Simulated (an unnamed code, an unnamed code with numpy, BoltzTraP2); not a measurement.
# Carriers in AlBAs2 (invented, CuAu-ordered zincblende type), part 3 of 3

Aim: where do the bands of AlBAs2 (invented, CuAu-ordered zincblende type) have their extrema, how heavy are electrons and holes, and what Seebeck coefficient follows?

unnamed code; DFT LDA, scalar-relativistic, plane waves, PAW.

So far, gap on the ground-state mesh (eV): step 2 (a first look on a coarse mesh) 0.658; step 3 (relaxing cell and atoms) 0.550; step 4 (relaxing cell and atoms, k-mesh 10×10×8, smearing width 0.02 eV) 0.546; step 9 (k-mesh 10×10×8, smearing width 0.01 eV, other band count) 0.546.

**10. Transport from the interpolated bands**

The bands are interpolated by star functions and summed on a fine mesh. With rigid bands and one relaxation time τ, the Seebeck coefficient is free of τ and the conductivities scale with it.

This step: DFT LDA, scalar-relativistic, plane waves, PAW (unnamed code with numpy post-processing).

Numbers from this step:

| Quantity | Value |
| --- | --- |
| hole density-of-states mass at 300 K | 0.975 m_e, all valleys |
| electron density-of-states mass at 300 K | 1.34 m_e, all valleys; rough where light |
| gap used | 0.5328 eV |

Rigid bands, constant relaxation time; rows that the mesh does not resolve are left out; y agrees with x. Transport, by row, the first 40 of 48 rows:

| T (K) | doping (cm^-3, + holes) | mu - E_VBM (eV) | S x (uV/K) | S z (uV/K) | sigma/tau x (1/(Ω m s)) | sigma/tau z (1/(Ω m s)) | kappa_e/tau x (W/(m K s)) | kappa_e/tau z (W/(m K s)) | S² sigma/tau x (W/(m K² s)) | S² sigma/tau z (W/(m K² s)) | R_H, B along z (cm³/C) | Lorenz number (1e-8 V²/K²) | conductivity mass (m_e) | minority/majority carriers | mean S with tau ~ 1/DOS (uV/K) |
| --- | --- | --- | --- | --- | --- | --- | --- | --- | --- | --- | --- | --- | --- | --- | --- |
| 300 | -1.00e21 | 0.7711 | -53.8 | -43.7 | 4.92e19 | 5.10e19 | 3.59e14 | 3.62e14 | 1.42e11 | 9.74e10 | -0.00328 | 2.41 | 0.566 | 2.70e-15 | -27.6 |
| 300 | -3.00e20 | 0.6396 | -87.9 | -91.3 | 1.50e19 | 1.69e19 | 1.02e14 | 1.07e14 | 1.16e11 | 1.40e11 | -0.0164 | 2.22 | 0.541 | 1.40e-12 | -61.2 |
| 300 | -1.00e20 | 0.5772 | -149.6 | -158.5 | 5.63e18 | 5.90e18 | 3.35e13 | 3.57e13 | 1.26e11 | 1.48e11 | -0.0559 | 1.99 | 0.493 | 4.90e-11 | -105.5 |
| 300 | -3.00e19 | 0.5324 | -238.7 | -245.3 | 1.79e18 | 1.84e18 | 9.97e12 | 1.09e13 | 1.02e11 | 1.11e11 | -0.193 | 1.89 | 0.467 | 9.10e-10 | -181.5 |
| 300 | -1.00e19 | 0.4998 | -328.4 | -333.6 | 6.09e17 | 6.23e17 | 3.32e12 | 3.65e12 | 6.57e10 | 6.93e10 | -0.583 | 1.86 | 0.459 | 9.70e-9 | -266.2 |
| 300 | -3.00e18 | 0.4671 | -430.3 | -434.9 | 1.84e17 | 1.88e17 | 9.95e11 | 1.10e12 | 3.41e10 | 3.56e10 | -1.95 | 1.85 | 0.456 | 1.10e-7 | -366.1 |
| 300 | -1.00e18 | 0.4383 | -524.4 | -528.9 | 6.15e16 | 6.29e16 | 3.32e11 | 3.66e11 | 1.69e10 | 1.76e10 | -5.85 | 1.85 | 0.455 | 1.00e-6 | -459.6 |
| 300 | -1.00e17 | 0.3785 | -722.3 | -726.7 | 6.15e15 | 6.29e15 | 3.45e10 | 3.76e10 | 3.21e9 | 3.32e9 | -58.5 | 1.91 | 0.455 | 1.10e-4 | -657 |
| 300 | 1.00e17 | 0.1418 | 693 | 663.9 | 8.62e15 | 6.58e15 | 4.96e10 | 3.58e10 | 4.14e9 | 2.90e9 | 28.6 | 1.89 | 0.355 | 1.10e-4 | 635.7 |
| 300 | 1.00e18 | 0.0819 | 494.9 | 466.1 | 8.64e16 | 6.57e16 | 4.88e11 | 3.49e11 | 2.12e10 | 1.43e10 | 2.84 | 1.85 | 0.354 | 1.00e-6 | 437.6 |
| 300 | 3.00e18 | 0.0526 | 400.5 | 372.2 | 2.61e17 | 1.96e17 | 1.47e12 | 1.05e12 | 4.18e10 | 2.72e10 | 0.933 | 1.86 | 0.353 | 1.10e-7 | 343.5 |
| 300 | 1.00e19 | 0.0184 | 297.8 | 271.3 | 8.84e17 | 6.48e17 | 5.04e12 | 3.54e12 | 7.84e10 | 4.77e10 | 0.266 | 1.88 | 0.35 | 8.90e-9 | 242 |
| 300 | 3.00e19 | -0.0184 | 207 | 185 | 2.75e18 | 1.89e18 | 1.59e13 | 1.08e13 | 1.18e11 | 6.47e10 | 0.0781 | 1.92 | 0.343 | 7.10e-10 | 155 |
| 300 | 1.00e20 | -0.0761 | 117.5 | 106.4 | 9.54e18 | 5.81e18 | 5.83e13 | 3.63e13 | 1.32e11 | 6.58e10 | 0.0186 | 2.05 | 0.34 | 2.30e-11 | 77.7 |
| 300 | 3.00e20 | -0.1659 | 59.6 | 57 | 2.69e19 | 1.52e19 | 1.84e14 | 1.04e14 | 9.53e10 | 4.93e10 | 0.00543 | 2.28 | 0.368 | 2.40e-13 | 29.2 |
| 300 | 1.00e21 | -0.3386 | 31 | 31.4 | 7.12e19 | 3.95e19 | 5.22e14 | 2.87e14 | 6.82e10 | 3.90e10 | 0.00171 | 2.44 | 0.465 | 9.00e-17 | 8.5 |
| 600 | -1.00e21 | 0.7602 | -102 | -85.6 | 5.04e19 | 5.01e19 | 7.21e14 | 6.68e14 | 5.24e11 | 3.67e11 | -0.00333 | 2.33 | 0.56 | 2.70e-8 | -57.6 |
| 600 | -3.00e20 | 0.6188 | -163.4 | -156.2 | 1.50e19 | 1.62e19 | 2.05e14 | 1.93e14 | 4.01e11 | 3.96e11 | -0.0144 | 2.17 | 0.548 | 1.40e-6 | -114.6 |
| 600 | -1.00e20 | 0.5365 | -240.4 | -238.7 | 5.21e18 | 5.59e18 | 6.67e13 | 6.31e13 | 3.01e11 | 3.19e11 | -0.0485 | 2.05 | 0.528 | 2.10e-5 | -186 |
| 600 | -3.00e19 | 0.4649 | -336.6 | -336.8 | 1.60e18 | 1.70e18 | 2.05e13 | 1.93e13 | 1.81e11 | 1.93e11 | -0.168 | 2.05 | 0.517 | 2.80e-4 | -278.1 |
| 600 | -1.00e19 | 0.4055 | -423.9 | -426.6 | 5.40e17 | 5.73e17 | 9.06e12 | 7.83e12 | 9.71e10 | 1.04e11 | -0.503 | 2.62 | 0.512 | 0.0026 | -361.6 |
| 600 | -3.00e18 | 0.3436 | -471.2 | -495.3 | 1.74e17 | 1.81e17 | 9.89e12 | 6.89e12 | 3.86e10 | 4.45e10 | -1.47 | 8.4 | 0.493 | 0.028 | -385.8 |
| 600 | -1.00e18 | 0.2954 | -304.5 | -411.7 | 8.55e16 | 8.23e16 | 1.69e13 | 1.17e13 | 7.93e9 | 1.40e10 | -1.98 | 29.9 | - | 0.18 | -158.3 |
| 600 | -1.00e17 | 0.256 | 88.6 | -87.8 | 7.32e16 | 5.96e16 | 1.94e13 | 1.56e13 | 5.74e8 | 4.59e8 | -0.116 | 44.1 | - | 0.82 | 210.4 |
| 600 | 1.00e17 | 0.2461 | 190.5 | 20.5 | 7.68e16 | 5.96e16 | 1.86e13 | 1.56e13 | 2.79e9 | 25000000 | 0.43 | 41.2 | - | 0.82 | 284.9 |
| 600 | 1.00e18 | 0.2066 | 432.1 | 344.7 | 1.22e17 | 8.22e16 | 1.25e13 | 1.17e13 | 2.27e10 | 9.77e9 | 1.15 | 18.7 | - | 0.18 | 425.9 |
| 600 | 3.00e18 | 0.1581 | 458.7 | 428.4 | 2.83e17 | 1.81e17 | 7.79e12 | 6.81e12 | 5.95e10 | 3.32e10 | 0.626 | 4.99 | 0.349 | 0.028 | 409.4 |
| 600 | 1.00e19 | 0.0952 | 377.3 | 360.2 | 9.07e17 | 5.70e17 | 1.12e13 | 7.63e12 | 1.29e11 | 7.40e10 | 0.201 | 2.1 | 0.356 | 0.0025 | 320.2 |
| 600 | 3.00e19 | 0.0331 | 286.3 | 272 | 2.72e18 | 1.68e18 | 2.99e13 | 1.88e13 | 2.23e11 | 1.24e11 | 0.0652 | 1.85 | 0.357 | 2.60e-4 | 229.8 |
| 600 | 1.00e20 | -0.0473 | 189.1 | 179.4 | 9.00e18 | 5.32e18 | 1.02e14 | 6.14e13 | 3.22e11 | 1.71e11 | 0.0181 | 1.9 | 0.362 | 1.60e-5 | 136.3 |
| 600 | 3.00e20 | -0.1495 | 113.6 | 109.6 | 2.55e19 | 1.44e19 | 3.18e14 | 1.82e14 | 3.29e11 | 1.73e11 | 0.00563 | 2.09 | 0.388 | 7.50e-7 | 65.3 |
| 600 | 1.00e21 | -0.3278 | 64.1 | 62 | 7.03e19 | 3.88e19 | 1.02e15 | 5.41e14 | 2.89e11 | 1.49e11 | 0.00166 | 2.39 | 0.471 | 7.10e-9 | 19.5 |
| 900 | -1.00e21 | 0.7413 | -143.1 | -123.3 | 5.17e19 | 4.88e19 | 1.08e15 | 9.43e14 | 1.06e12 | 7.42e11 | -0.00328 | 2.27 | 0.555 | 9.10e-6 | -86.4 |
| 900 | -3.00e20 | 0.583 | -219.7 | -204.1 | 1.53e19 | 1.56e19 | 3.21e14 | 2.79e14 | 7.37e11 | 6.50e11 | -0.013 | 2.22 | 0.55 | 2.30e-4 | -157.3 |
| 900 | -1.00e20 | 0.4776 | -299.3 | -288.7 | 5.18e18 | 5.34e18 | 1.27e14 | 1.04e14 | 4.64e11 | 4.45e11 | -0.0414 | 2.53 | 0.54 | 0.0027 | -232.1 |
| 900 | -3.00e19 | 0.3792 | -350.6 | -360.8 | 1.68e18 | 1.71e18 | 1.09e14 | 7.26e13 | 2.07e11 | 2.23e11 | -0.122 | 6.36 | - | 0.031 | -263.7 |
| 900 | -1.00e19 | 0.3065 | -225.7 | -309.2 | 8.55e17 | 7.94e17 | 1.68e14 | 1.10e14 | 4.35e10 | 7.59e10 | -0.154 | 19.8 | - | 0.2 | -99.6 |
| 900 | -3.00e18 | 0.2638 | -18.3 | -155.1 | 7.37e17 | 6.04e17 | 1.90e14 | 1.37e14 | 2.47e8 | 1.45e10 | -0.051 | 27.7 | - | 0.58 | 91.5 |
| 900 | -1.00e18 | 0.2499 | 57.5 | -84.6 | 7.46e17 | 5.82e17 | 1.88e14 | 1.41e14 | 2.47e9 | 4.17e9 | -0.00482 | 27.7 | - | 0.83 | 148.5 |
| 900 | -1.00e17 | 0.2435 | 90.9 | -50.9 | 7.58e17 | 5.78e17 | 1.85e14 | 1.42e14 | 6.25e9 | 1.50e9 | 0.0151 | 27.2 | - | 0.98 | 171.7 |

Mean of the diagonal. Table of Seebeck coefficient by p-type doping:

| p-type doping (cm^-3) | 300 K (μV/K) | 600 K (μV/K) | 900 K (μV/K) |
| --- | --- | --- | --- |
| 1.0e17 | 683 | 134 | 50.9 |
| 1.0e18 | 485 | 403 | 83.3 |
| 3.0e18 | 391 | 449 | 148 |
| 1.0e19 | 289 | 372 | 280 |
| 3.0e19 | 200 | 282 | 311 |
| 1.0e20 | 114 | 186 | 236 |
| 3.0e20 | 58.7 | 112 | 158 |
| 1.0e21 | 31.1 | 63.4 | 96.9 |

The density of states has structure finer than the step of the table below, so its rows give means over 0.1 eV, whole bins alone (the curve runs from -1.5 to 2.02 eV). Peaks (eV: height): -1.28: 1.43, -1.18: 1.41, -1.00: 1.54, -0.92: 1.49, -0.84: 1.57, -0.72: 1.52, 1.96: 2.30.

Table of density of states by energy, zero at the valence-band maximum; means over each step:

energy (eV), density of states (states/eV/cell) and a bar:
```
     -1.4       1.23 ##################
     -1.3       1.20 #################
     -1.2       1.18 #################
     -1.1       1.23 ##################
     -1.0       1.27 ##################
     -0.9       1.28 ##################
     -0.8       1.31 ###################
     -0.7       1.43 ####################
     -0.6       0.93 #############
     -0.5       0.60 #########
     -0.4       0.45 ######
     -0.3       0.33 #####
     -0.2       0.23 ###
     -0.1       0.14 ##
      0.0       0.03 
      0.1       0.00 
      0.2       0.00 
      0.3       0.00 
      0.4       0.00 
      0.5       0.01 
      0.6       0.21 ###
      0.7       0.36 #####
      0.8       0.51 #######
      0.9       0.67 ##########
      1.0       0.83 ############
      1.1       1.01 ##############
      1.2       1.27 ##################
      1.3       1.40 ####################
      1.4       1.53 ######################
      1.5       1.68 ########################
      1.6       1.85 ##########################
      1.7       2.02 #############################
      1.8       2.10 ##############################
      1.9       2.10 ##############################
```

The hot, lightly doped rows show conduction by both carriers. Its onset is set by the gap, which a semilocal level does not get right.

Settings: bands on 16×16×12 points, 1980 star functions (5 a point), sums on 96×96×63; no shift of the gap.

The thermal density-of-states mass of electrons, 1.3 mₑ, differs from 1.1 mₑ from the curvature and the valley count: further valleys within a few kT add their states.

**11. BoltzTraP2**

BoltzTraP2 reads the same dense bands, as an independent check.

This step: DFT LDA, scalar-relativistic, plane waves, PAW; rigid bands, constant relaxation time (BoltzTraP2 26.3.1).

On the command line:

```console
$ btp2 -vv -n 2 interpolate -m 5 -e -0.1 -E 0.1 boltztrap.boltztrap
$ btp2 -vv -n 2 integrate interpolation.bt2 250:800:250
```

Numbers of over 12 decimals in the logs are rounded to 6 here.

The log of the run:

```text
[... loader messages cut ...]
INFO    │ successfully loaded a VASP calculation
INFO    │ Fermi energy: 0.337545
INFO    │ Number of independent second-order linear response tensors: 2
INFO    │ Nvalence (before BANDANA) = 36.0
INFO    │ BANDANA output
INFO    │ 15 0.147781 0.307092 True
INFO    │ 16 0.164511 0.327621 True
INFO    │ 17 0.164511 0.327621 True
INFO    │ 18 0.347470 0.465122 True
INFO    │ 19 0.351909 0.465122 True
INFO    │ 20 0.368249 0.499670 True
INFO    │ 21 0.375332 0.524005 True
INFO    │ Nvalence (after BANDANA chops off low and high lying bands) = 6.0
INFO    │ there are 315 irreducible k points in the input
INFO    │ 1575 irreducible k points have been requested
INFO    │ 16 unique rotations
INFO    │ 25200 total k points in the sphere
INFO    │ 1864 irreducible k points have been generated
INFO    │ the interpolation took 0.316 s
INFO    │ about to save the results to <dir>
INFO    │ saving the results took 0.065 s
INFO    │ successfully loaded a BT2 calculation
INFO    │ Fermi energy: 0.337545
INFO    │ sucessfully loaded interpolation.bt2
INFO    │ rebuilding the bands took 0.313 s
INFO    │ computing the DOS took 0.148 s
INFO    │ smoothing the DOS took 0.000596 s
INFO    │ Temperatures: [250. 500. 750.]
INFO    │ Fermi level from DFT: 0.337545
INFO    │ Refined Fermi level: 0.337469
INFO    │ Intrinsic chemical potential for each T: [0.33746888 0.33746888 0.33746888]
INFO    │ Chemical potentials: [0.1702466  0.1706424  0.17103819 0.17143398 0.17182977 0.17222557
INFO    │  ...
INFO    │ computing the FD moments took 0.233 s
INFO    │ trace output file: interpolation.trace
INFO    │ conductivity/seebeck output file: interpolation.condtens
INFO    │ Hall coefficient output file: interpolation.halltens
INFO    │ JSON output file: interpolation.btj
```

Run time: 4.3 s. Hardware: 2 threads of Arm Neoverse V2, shared host; peak memory 0.51 GiB; 4.6 s of CPU time.

Resolved: 1.6 or more steps of the interpolation mesh to the thermal or Fermi wavevector, and some 400 points in the thermal shell; interpolated between the rows of .condtens and .halltens to the stated doping; y agrees with x. Transport, by row:

| T (K) | doping (cm^-3, + holes) | mu - E_VBM (eV) | S x (uV/K) | S z (uV/K) | sigma/tau x (1/(Ω m s)) | sigma/tau z (1/(Ω m s)) | kappa_e/tau x (W/(m K s)) | kappa_e/tau z (W/(m K s)) | R_H xyz, B along z (cm³/C) | resolved by the mesh |
| --- | --- | --- | --- | --- | --- | --- | --- | --- | --- | --- |
| 250 | -1.00e21 | 0.7727 | -45.7 | -35.7 | 4.94e19 | 5.07e19 | 2.97e14 | 3.07e14 | -0.0033 | no |
| 250 | -3.00e20 | 0.6417 | -71.9 | -76.7 | 1.50e19 | 1.68e19 | 8.55e13 | 9.47e13 | -0.0163 | no |
| 250 | -1.00e20 | 0.5819 | -129.9 | -143.5 | 5.78e18 | 5.82e18 | 2.87e13 | 3.05e13 | -0.056 | no |
| 250 | -3.00e19 | 0.5408 | -215.1 | -221.4 | 1.86e18 | 1.83e18 | 8.66e12 | 9.40e12 | -0.197 | no |
| 250 | -1.00e19 | 0.5124 | -302.7 | -310.8 | 6.36e17 | 6.20e17 | 2.91e12 | 2.99e12 | -0.598 | no |
| 250 | -1.00e18 | 0.4605 | -497.3 | -508.4 | 6.44e16 | 6.19e16 | 2.92e11 | 2.87e11 | -6 | no |
| 250 | 1.00e18 | 0.0641 | 534.3 | 439.4 | 5.72e16 | 6.86e16 | 2.78e11 | 2.86e11 | 0.316 | no |
| 250 | 1.00e19 | 0.0095 | 330.5 | 241.4 | 6.49e17 | 6.88e17 | 3.03e12 | 3.11e12 | 0.0445 | no |
| 250 | 3.00e19 | -0.0242 | 227.5 | 158.8 | 2.40e18 | 1.98e18 | 1.03e13 | 9.75e12 | 0.0291 | no |
| 250 | 1.00e20 | -0.0795 | 106.5 | 82.9 | 1.10e19 | 5.81e18 | 4.27e13 | 3.37e13 | 0.0188 | no |
| 250 | 3.00e20 | -0.1664 | 26.7 | 38.1 | 2.26e19 | 1.63e19 | 1.69e14 | 7.96e13 | 0.00717 | no |
| 250 | 1.00e21 | -0.3396 | 6.5 | 53.1 | 6.84e19 | 3.70e19 | 4.55e14 | 2.46e14 | 0.00188 | no |
| 500 | -1.00e21 | 0.765 | -87 | -72 | 5.01e19 | 5.04e19 | 6.00e14 | 5.76e14 | -0.00331 | no |
| 500 | -3.00e20 | 0.6278 | -140.2 | -137.4 | 1.50e19 | 1.65e19 | 1.71e14 | 1.64e14 | -0.0152 | no |
| 500 | -1.00e20 | 0.5526 | -213.3 | -217.7 | 5.30e18 | 5.66e18 | 5.50e13 | 5.35e13 | -0.0511 | yes |
| 500 | -3.00e19 | 0.4903 | -308.4 | -314.7 | 1.64e18 | 1.72e18 | 1.63e13 | 1.60e13 | -0.178 | yes |
| 500 | -1.00e19 | 0.4399 | -400.1 | -406.9 | 5.54e17 | 5.78e17 | 5.59e12 | 5.44e12 | -0.54 | yes |
| 500 | -1.00e18 | 0.3401 | -553.5 | -574.4 | 5.84e16 | 6.02e16 | 2.36e12 | 1.78e12 | -4.96 | yes |
| 500 | 1.00e18 | 0.1682 | 549.2 | 503.5 | 8.83e16 | 6.27e16 | 1.87e12 | 1.74e12 | 1.48 | no |
| 500 | 1.00e19 | 0.0669 | 369 | 335 | 8.74e17 | 5.98e17 | 6.89e12 | 5.57e12 | 0.162 | no |
| 500 | 3.00e19 | 0.0132 | 271.6 | 245.4 | 2.72e18 | 1.76e18 | 2.16e13 | 1.64e13 | 0.0561 | no |
| 500 | 1.00e20 | -0.0592 | 164.1 | 157.6 | 9.45e18 | 5.48e18 | 8.40e13 | 5.41e13 | 0.0186 | no |
| 500 | 3.00e20 | -0.1565 | 96.9 | 91.3 | 2.48e19 | 1.47e19 | 2.98e14 | 1.56e14 | 0.00574 | no |
| 500 | 1.00e21 | -0.3325 | 44.7 | 54.5 | 7.06e19 | 3.89e19 | 8.81e14 | 4.60e14 | 0.00181 | no |
| 750 | -1.00e21 | 0.7521 | -123.7 | -105.2 | 5.12e19 | 4.95e19 | 9.01e14 | 8.11e14 | -0.0033 | yes |
| 750 | -3.00e20 | 0.6029 | -193.8 | -182 | 1.51e19 | 1.59e19 | 2.61e14 | 2.34e14 | -0.0137 | no |
| 750 | -1.00e20 | 0.5092 | -273.9 | -267.4 | 5.16e18 | 5.45e18 | 8.86e13 | 7.83e13 | -0.0451 | yes |
| 750 | -3.00e19 | 0.4234 | -364 | -362.7 | 1.59e18 | 1.66e18 | 3.74e13 | 3.00e13 | -0.152 | yes |
| 750 | -1.00e19 | 0.3523 | -392 | -416.1 | 5.82e17 | 5.96e17 | 4.23e13 | 2.84e13 | -0.384 | yes |
| 750 | -1.00e18 | 0.2625 | 0.1 | -151.5 | 2.80e17 | 2.33e17 | 7.32e13 | 5.52e13 | -0.171 | no |
| 750 | 1.00e18 | 0.231 | 215.2 | 74.1 | 3.15e17 | 2.32e17 | 6.57e13 | 5.53e13 | 0.128 | no |
| 750 | 1.00e19 | 0.1406 | 381.3 | 346.9 | 9.28e17 | 5.81e17 | 3.27e13 | 2.83e13 | 0.152 | yes |
| 750 | 3.00e19 | 0.0672 | 313.2 | 296.3 | 2.64e18 | 1.60e18 | 4.21e13 | 2.91e13 | 0.0573 | yes |
| 750 | 1.00e20 | -0.026 | 215.2 | 206.5 | 8.72e18 | 5.08e18 | 1.26e14 | 7.47e13 | 0.0178 | yes |
| 750 | 3.00e20 | -0.1369 | 138.9 | 132.3 | 2.44e19 | 1.39e19 | 3.93e14 | 2.15e14 | 0.00568 | no |
| 750 | 1.00e21 | -0.3196 | 79.7 | 77.9 | 6.98e19 | 3.81e19 | 1.28e15 | 6.46e14 | 0.00166 | yes |

**12. Results**

```
gap                                                      : 0.533 eV, indirect
valence-band maximum                                     : Γ
conduction-band minimum                                  : Γ–M at 0.85
electron masses (mₑ)                                     : 0.333, 0.354, 0.666
electron valleys                                         : 4
hole masses along [100], from the top branch down (mₑ)   : 4.3, 0.0939
hole masses along [001], from the top branch down (mₑ)   : 0.383, 0.383
Seebeck coefficient at 300 K, n-type 1e19 cm⁻³ (x, y, z) : -328, -328, -334 µV/K
Seebeck coefficient at 300 K, p-type 1e19 cm⁻³ (x, y, z) : 298, 298, 271 µV/K
```

What this shows: AlBAs2 (invented, CuAu-ordered zincblende type) has an indirect gap of 0.53 eV at this level, from Γ to Γ–M at 0.85, with conductivity masses of 0.41 mₑ (from the curvature) for electrons and 0.35 mₑ (thermal average) for holes. The conduction valley is anisotropic: its heaviest mass is 2 times its lightest. A second conduction valley lies only 0.014 eV higher, about kT at 300 K or less and within the error of the functional, so it shares the electrons and the place of the minimum is not settled. The valence top is 2-fold degenerate, so holes have several branches whose masses depend on direction. At 1e20 cm⁻³ and 300 K the power factor over τ is larger for electrons, by a factor of 1.2; equal relaxation times are assumed, which favours heavy bands. At low doping and high temperature, carriers excited across this gap cut the Seebeck coefficient and raise the Lorenz number. Between 1e17 and 1e18 cm⁻³ the Seebeck coefficient of holes falls by 198 µV/K, the (k/e) ln 10 = 198 µV/K a decade of a non-degenerate gas. The Lorenz number goes from 1.89 there (1.86 for one parabolic band at constant τ) to 2.44 at 1e21 cm⁻³, near the degenerate limit of 2.44, in 1e-8 V²/K². Semilocal functionals usually give gaps that are too small, and light masses that are too light along with them. Spin–orbit coupling is left out, which can shift and split bands of the heavier elements. The structure was built on a prototype and is not known to exist; its stability against other structures was not tested.

[Launcher and loader lines and one remark on files are left out of these logs.]

[Logs are printed without paths, hosts, clocks, repeated set-up lines and the standing remarks that a program may print on its own settings, such as how far it seeks lower states.]

[Hosts, paths, dates, database ids (printed as entryN), source tags and the programs' standing remarks are cut or masked in the printed files.]
